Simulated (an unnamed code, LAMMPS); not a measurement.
# Ionic liquid ethylpyridinium methanesulfonate with water at 300 K (87 atoms): cost and accuracy of settings, part 2 of 3

Aim: see how far forces, energy, pressure and gap of ionic liquid ethylpyridinium methanesulfonate with water at 300 K (87 atoms) move when the settings change, and what each change costs. A setting counts as converged where the r.m.s. difference of forces stays under 1 % of the r.m.s. force.

unnamed code; Kohn-Sham DFT, PBE+D4, PAW (set soft_2), plane waves.

The cell: 24 C, 3 N, 45 H, 3 S and 12 O. The network of contacts between molecules at the start is that of the classical potential that made the cell. The density was typed from a rule of thumb and may lie off the real one at this temperature. Sampling is at Γ alone, for a cell whose shortest periodic width is 10 Å.

So far. Step 4 (Dispersion D3(BJ)): Forces differ from the reference by 7.4 meV/Å r.m.s., 0.89 % of their size; the pressure by -0.031 GPa.

## 5. Charge +1 (smearing 0.025 eV, spin polarised)

One electron is taken out with the atoms held, which probes the frontier levels; spin is allowed. Besides, the occupations change to fermi-dirac smearing of 0.025 eV.

This step: Kohn-Sham DFT, PBE+D4, PAW (set soft_2), plane waves (unnamed code).

The input, input.yaml:

```yaml
crystal:
  lattice:
    - [9.74801, 0.0, 0.0]
    - [0.0, 9.74801, 0.0]
    - [0.0, 0.0, 9.74801]
  atoms:
    [... the 87 atom lines of step 3 ...]
total_charge: 1
kpoints:
  mp_grid: { grid: [1, 1, 1] }
hamiltonian:
  xc: pbe
  dispersion: d4
scf:
  occupations: { method: fermi_dirac, width: 0.025 }
  lower_state_search: "off"
output:
  forces: true
  stress: true
  populations: intrinsic
  dos:
    method: { smearing: { sigma: 0.08 } }
    de: 0.1
    projected: { site_lists: { C: [C], H: [H], "N": ["N"], O: [O], S: [S] } }
  eigenvalues: true
  write_density: true
  write_potential: true
  volumetric_format: npy
magnetization:
  spin_polarized: true
```

On the command line:

```bash
dft run input.yaml --threads 4 --pin off --max-ram 8192MiB --backend cpu --events-out ev --progress --plain --runs-dir out
```

The job ended after 12 s (4 threads of Intel Xeon 6975P-C (Granite Rapids), shared host; peak memory 1.5 GiB; 45 s of CPU time).

The program notes that spin was on with no starting moments.

Keys that differ from the reference: magnetization.spin_polarized = true, scf.lower_state_search = "off", scf.occupations.method = "fermi_dirac", scf.occupations.width = 0.025 and total_charge = 1.

Forces differ from the reference by 97 meV/Å r.m.s., 12 % of their size. It took 12 s and 33 cycles; the reference's time can't be set against it, since the two runs asked for unlike analyses. The charged cell sits on a uniform background, and 3 levels, counted over both spins, are partly filled, with a moment of 1.00 μB; smearing, self-interaction or a start without moments can each leave the charge so.

Numbers from this run:

```
free energy                             : -17407.0455 eV
free energy per atom                    : -200.0810 eV/atom
SCF cycles                              : 33
pressure                                : 2.368 GPa
r.m.s. force component                  : 0.8361 eV/Å
longest force                           : 3.435 eV/Å
Fermi energy                            : -0.6655 eV
levels partly filled by over 2 per cent : 3
total moment                            : 0.9975 μB
absolute moment                         : 1.121 μB
```

Length of the force by element and coordination:

```
element  coordination  atoms  mean length of the force (eV/Å)  spread  least   most
      C           all     24                             1.56   0.586  0.668   2.73
      C             3     15                             1.48   0.505  0.668   2.73
      C             4      9                             1.68   0.684  0.676   2.73
      H           all     45                            0.995   0.505  0.235   2.50
      N           all      3                             1.67   0.756  0.607   2.27
      O           all     12                             1.36   0.925  0.280   3.09
      O             1      9                             1.66   0.880  0.599   3.09
      O             2      3                            0.455   0.129  0.280  0.590
      S           all      3                             2.26   0.836   1.56   3.44
```

Intrinsic-atomic-orbital charges by element and coordination:

```
element  coordination  atoms  mean charge (e)  spread   least    most
      C           all     24           -0.243   0.249  -0.801  0.0238
      C             3     15          -0.0894   0.063  -0.175  0.0238
      C             4      9           -0.500   0.230  -0.801  -0.191
      H           all     45            0.225  0.0605   0.174   0.377
      N           all      3           0.0572  0.0057  0.0492  0.0623
      O           all     12           -0.870  0.0448  -0.923  -0.790
      O             1      9           -0.894  0.0191  -0.923  -0.870
      O             2      3           -0.798  0.0117  -0.815  -0.790
      S           all      3             2.33    0.03    2.30    2.37
```

Magnetic moments by element and coordination:

```
element  coordination  atoms  mean moment (μB)  spread    least     most
      C           all     24            1.0e-4  2.0e-4  -5.0e-4   5.0e-4
      C             3     15            1.0e-4  1.0e-4  -1.0e-4   5.0e-4
      C             4      9                 0  2.0e-4  -5.0e-4   2.0e-4
      H           all     45                 0  1.0e-4  -3.0e-4   1.0e-4
      N           all      3            1.0e-4  1.0e-4  -1.0e-4   2.0e-4
      O           all     12            0.0533  0.0325   0.0173    0.104
      O             1      9            0.0643  0.0304    0.026    0.104
      O             2      3            0.0205  0.0039   0.0173    0.026
      S           all      3           -0.0034  0.0016  -0.0055  -0.0015
```

States in the cell by windows of 1 eV, zero at the Fermi level; the larger projections on atomic orbitals stand beside the total:

```
from (eV)  to (eV)  total up  total down   C p   O p  H s  N p  C s
      -14      -13       3.0         3.0   0.6   0.0  1.3  0.6  3.4
      -13      -12       2.9         2.9   0.1   0.1  1.3  0.0  2.5
      -12      -11       0.8         0.8   0.6   0.0  0.2  0.3  0.5
      -11      -10       5.3         5.3   3.8   0.0  1.5  1.4  3.5
      -10       -9       3.0         3.0   2.1   0.0  1.4  0.6  1.7
       -9       -8       2.8         2.3   0.6   1.5  0.8  0.0  0.3
       -8       -7       5.4         5.9   6.3   0.5  1.9  0.8  1.0
       -7       -6       8.2         8.2   5.8   3.5  3.5  1.4  1.0
       -6       -5      16.2        16.1  12.1   7.3  4.8  2.2  0.6
       -5       -4       7.0         6.9   6.9   2.6  3.3  0.2  0.1
       -4       -3      13.8        13.6  16.5   2.6  6.7  0.8  0.2
       -3       -2      11.3        11.3   6.8  10.7  3.5  0.6  0.1
       -2       -1      12.6        12.0   8.7  13.1  0.9  0.9  0.1
       -1        0       9.6        10.2   2.0  16.8  0.3  0.0  0.1
        0        1       0.0         0.5   0.0   0.5  0.0  0.0  0.0
        1        2       0.0         0.0   0.0   0.0  0.0  0.0  0.0
        2        3       1.9         1.9   2.8   0.0  0.1  0.9  0.0
        3        4       3.5         3.5   6.1   0.0  0.1  0.5  0.0
        4        5       0.6         0.6   1.0   0.0  0.0  0.0  0.0
```

The curve was stored every 0.10 eV, coarse against its broadening of 0.08 eV, so these counts are rough.

Between -23 and -14 eV lie 42 more states.

The levels nearest the highest filled one (over half full), pooled over k-points and spins:

```
level less the highest filled one (eV)  occupation
                                -0.166       0.999
                                -0.166       0.999
                                -0.107       0.988
                               -0.0545       0.907
                               -0.0062       0.585
                                     0       0.524
                                  2.90           0
                                  2.90           0
                                  2.95           0
                                  2.95           0
                                  3.32           0
                                  3.32           0
```

Spin density in the ab plane at fractional z = 0.374, with atoms of C and H and S and O within 0.2 Å of it.

Ten even steps from '0' (-0.002 e/Å³) to '9' (0.062 e/Å³), each cell a mean:
```
000000000000000000000000000
000000000000000000000000000
000000000000000000000000000
000000000000000000000000000
000000000000000000000000000
000000000000000000000000000
000000000000000000000000000
000000000000000000000000000
000000000000000000000000000
000000000000000000000000000
000000000000000000000000000
000000000000000000000000000
000000000000000000000000000
000000000000000000000000001
000000100000000000000000011
000002520000000000000000000
000002420000000000000000000
000000000000000000000000000
000000000000100000000000000
000000000026520000000000000
000000000049410000000000000
000000000011000000000000000
000000000000000000000000000
000000000000000000000000000
```
Columns run along a (9.7 Å), rows up along b (9.7 Å). Atoms in or near the plane, at fractional coordinates: C at (0.56, 0.49), H at (0.77, 0.46), H at (0.68, 0.31), H at (0.74, 0.86), C at (0.03, 0.16), S at (0.08, 0.33), H at (0.25, 0.73), H at (0.09, 0.84), O at (0.43, 0.16), H at (0.36, 0.23).

Electrostatic potential energy in the ab plane at fractional z = 0.374, with atoms of C and H and S and O within 0.2 Å of it. With pseudopotentials it is smooth inside the atoms' cores, unlike the true potential.

Ten even steps from '_' (-39 eV) to '@' (6 eV), each cell a mean:
```
@@@@@@@@@@@@@@@@@@@@@@@@@@@@@@@@@@@@@@@@@@@@@@@@@@@@@@
@@@@@@@@@@@@@@@@@@@@@@@@@@@@@@@@@@@@%%%%%%@@@@@@@@@@@@
@@%%##%%@@@@@@@@@@@@@@@@@@@@@@@@@@@@%%++--%%@@@@@@@@@@
@@**__--##%%@@@@@@@@@@@@@@@@@@@@@@@@%%++::##@@@@@@@@@@
@@%%==--::==##@@@@@@@@@@@@@@@@@@@@@@@@%%%%@@@@@@@@@@@@
@@@@%%==__..++**%%@@@@@@@@@@@@@@@@@@@@@@@@@@@@@@@@@@@@
@@@@@@##++++::--%%@@@@@@@@@@@@@@@@@@@@@@@@@@@@@@@@@@@@
@@@@@@@@%%%%%%%%@@@@@@@@@@@@@@@@@@@@@@@@@@@@@@@@@@@@@@
@@@@@@@@@@@@@@@@@@@@@@@@@@@@@@@@@@@@@@@@@@@@@@@@@@@@@@
@@@@@@@@@@@@@@@@@@@@@@@@@@@@%%%%%%@@@@@@@@@@@@@@@@@@@@
@@@@@@@@@@@@@@@@@@@@@@@@@@%%**==**%%@@@@@@@@@@@@@@@@@@
@@@@@@@@@@@@@@@@@@@@@@@@@@**..__..##%%%%####@@@@@@@@@@
@@@@@@@@@@@@@@@@@@@@@@@@%%**..__..**####::..%%@@@@@@@@
%%##**##%%@@@@@@@@@@@@@@%%%%**==****==++++++%%@@@@@@@@
++::__::++##%%@@@@@@@@@@@@@@@@%%%%##++**%%@@@@@@@@@@##
--__..__::----##@@@@@@@@@@@@@@@@@@##++##@@@@@@@@@@@@##
--__..__::====##@@@@@@@@@@@@@@@@@@**..++@@@@@@@@@@@@%%
**--::--**%%%%@@%%**++%%@@@@@@@@@@%%##%%@@@@@@@@@@@@%%
==--**##%%@@@@@@%%--::==++%%@@@@@@@@@@@@@@@@@@@@@@%%##
____--%%@@@@@@@@@@##::____==@@@@@@@@@@@@@@@@@@@@%%##==
____--%%@@@@@@@@@@@@--____==@@@@@@@@@@@@@@@@@@@@%%##==
++++##@@@@@@@@@@@@@@##==++%%@@@@@@@@@@@@@@@@@@@@@@@@%%
@@@@@@@@@@@@@@@@@@@@####%%@@@@@@@@@@@@@@@@@@@@@@@@@@@@
@@@@@@@@@@@@@@@@@@@@@@@@@@@@@@@@@@@@@@@@@@@@@@@@@@@@@@
```
Columns run along a (9.7 Å; values clipped at the 3rd and 97th percentile), rows up along b (9.7 Å). Atoms in or near the plane, at fractional coordinates: C at (0.56, 0.49), H at (0.77, 0.46), H at (0.68, 0.31), H at (0.74, 0.86), C at (0.03, 0.16), S at (0.08, 0.33), H at (0.25, 0.73), H at (0.09, 0.84), O at (0.43, 0.16), H at (0.36, 0.23).

## 6. Cutoff 600 eV

The basis is enlarged, to see how much basis error the reference still holds. It goes from 420 to 600 eV.

input.yaml, the sections that differ from step 5:

```yaml
scf:
  occupations: { method: fixed }
output:
  forces: true
  stress: true
  populations: true
  dos:
    method: { smearing: { sigma: 0.1 } }
    de: 0.1
    projected: { site_lists: { C: [C], H: [H], "N": ["N"], O: [O], S: [S] } }
  eigenvalues: true
basis:
  ecutwfc: "600 eV"
# crystal, kpoints, hamiltonian: as in step 5
# total_charge: removed
# magnetization: removed
```

It took 6.7 s on 4 threads; peak memory 1.5 GiB.

Forces differ from the reference by 5.1 meV/Å r.m.s., 0.62 % of their size, within a tolerance of 1 %; the energy by -3.5 meV/atom and the pressure by -0.021 GPa.

## 7. Support functions high

With localised support functions most steps grow linearly with size, though the diagonalisation grows faster unless the density matrix is cut; this run measures error and cost at this size.

This step: Kohn-Sham DFT, PBE+D4, PAW (set soft_2), localised support functions (high) (unnamed code).

input.yaml, the sections that differ from step 6:

```yaml
scf:
  occupations: { method: fixed }
  eigensolver: { kind: { support_functions: { accuracy: high } } }
  max_iter: 150
output:
  forces: true
  stress: true
  populations: true
  dos:
    method: { smearing: { sigma: 0.08 } }
    de: 0.1
    projected: { site_lists: { C: [C], H: [H], "N": ["N"], O: [O], S: [S] } }
  eigenvalues: true
# crystal, kpoints, hamiltonian: as in step 6
# basis: removed
```

Run time: 5.8 s. Hardware: 4 threads; peak memory 0.59 GiB.

The run ended with an error.

The program's message: “Error: memory limit exceeded: the `scf loop` phase needs 8.78 GiB against the run's memory maximum of 8.00 GiB; largest carriers: support functions 6.06 GiB, kept support functions 0.99 GiB, density m …”

The refusal is over memory: the job needs 8.78 GiB where 8.00 GiB were allowed.

## 8. Support functions high

After the refusal for memory the run is tried again with basis.xc_grid typed, in the hope of saving memory. Against the reference, the basis becomes support functions and the exchange-correlation grid changes.

input.yaml: that of step 7 with these lines changed.

```diff
@@ -25 +25,3 @@
   eigenvalues: true
+basis:
+  xc_grid: 1
```

The job ended after 5.9 s (4 threads; peak memory 0.6 GiB).

The run ended with an error.

The program's message: “Error: memory limit exceeded: the `scf loop` phase needs 8.74 GiB against the run's memory maximum of 8.00 GiB; largest carriers: support functions 6.06 GiB, kept support functions 0.99 GiB, density m …”

The refusal is over memory: the job needs 8.74 GiB where 8.00 GiB were allowed.

## 9. Changed: basis.ecutwfc = "33.1 Ry"

Changed here: basis.ecutwfc = "33.1 Ry".

This step: Kohn-Sham DFT, PBE+D4, PAW (set soft_2), plane waves (unnamed code).

input.yaml, the sections that differ from step 8:

```yaml
scf:
  occupations: { method: fixed }
output:
  forces: true
  stress: true
  populations: true
  dos:
    method: { smearing: { sigma: 0.1 } }
    de: 0.1
    projected: { site_lists: { C: [C], H: [H], "N": ["N"], O: [O], S: [S] } }
  eigenvalues: true
basis:
  ecutwfc: "33.1 Ry"
# crystal, kpoints, hamiltonian: as in step 8
```

Elapsed: 5.1 s, on 4 threads; peak memory 1.1 GiB; 18 s of CPU time.

Forces differ from the reference by 2.7 meV/Å r.m.s., 0.33 % of their size, within a tolerance of 1 %; the energy by -2.0 meV/atom.

Runs without a result: support functions high (refused); support functions high (refused).

## 10. All settings compared

Each row is set against the plane-wave reference (Kohn-Sham DFT, PBE+D4, PAW (set soft_2), plane waves; r.m.s. force component 0.828 eV/Å). Energies are set beside the reference only for runs with its functional, potentials and electron count. The program adds a Pulay correction for the finite basis to its stress, so pressure follows the cutoff otherwise than in a code without one. Times are for 4 threads of Intel Xeon 6975P-C (Granite Rapids), shared host. The reference's time includes ELF and grids, which some other runs skip.

```
                                          run  Δ force, r.m.s. (meV/Å)  share of r.m.s. force (%)  Δ energy (meV/atom)  Δ pressure (GPa)  Δ gap (eV)  cycles   time  host memory (GiB)
                                    reference                        -                          -                    -                 -           -      10  4.9 s                1.1
                            dispersion D3(BJ)                     7.36                      0.888                    -           -0.0311           0      10  3.9 s                1.1
charge +1 (smearing 0.025 eV, spin polarised)                     97.3                       11.8                    -                 -           -      33   12 s                1.5
                                cutoff 600 eV                     5.13                      0.620                -3.45           -0.0215     -3.0e-4      10  6.7 s                1.5
                    basis.ecutwfc = "33.1 Ry"                     2.73                      0.330                -2.04           -0.0067     -2.0e-4      10  5.1 s                1.1
```

(Part 2 of 3 ends here.)

[Logs are printed without paths, hosts, clocks, repeated set-up lines and the standing remarks that a program may print on its own settings, such as how far it seeks lower states.]

[Hosts, paths, dates, database ids (printed as entryN), source tags and the programs' standing remarks are cut or masked in the printed files.]
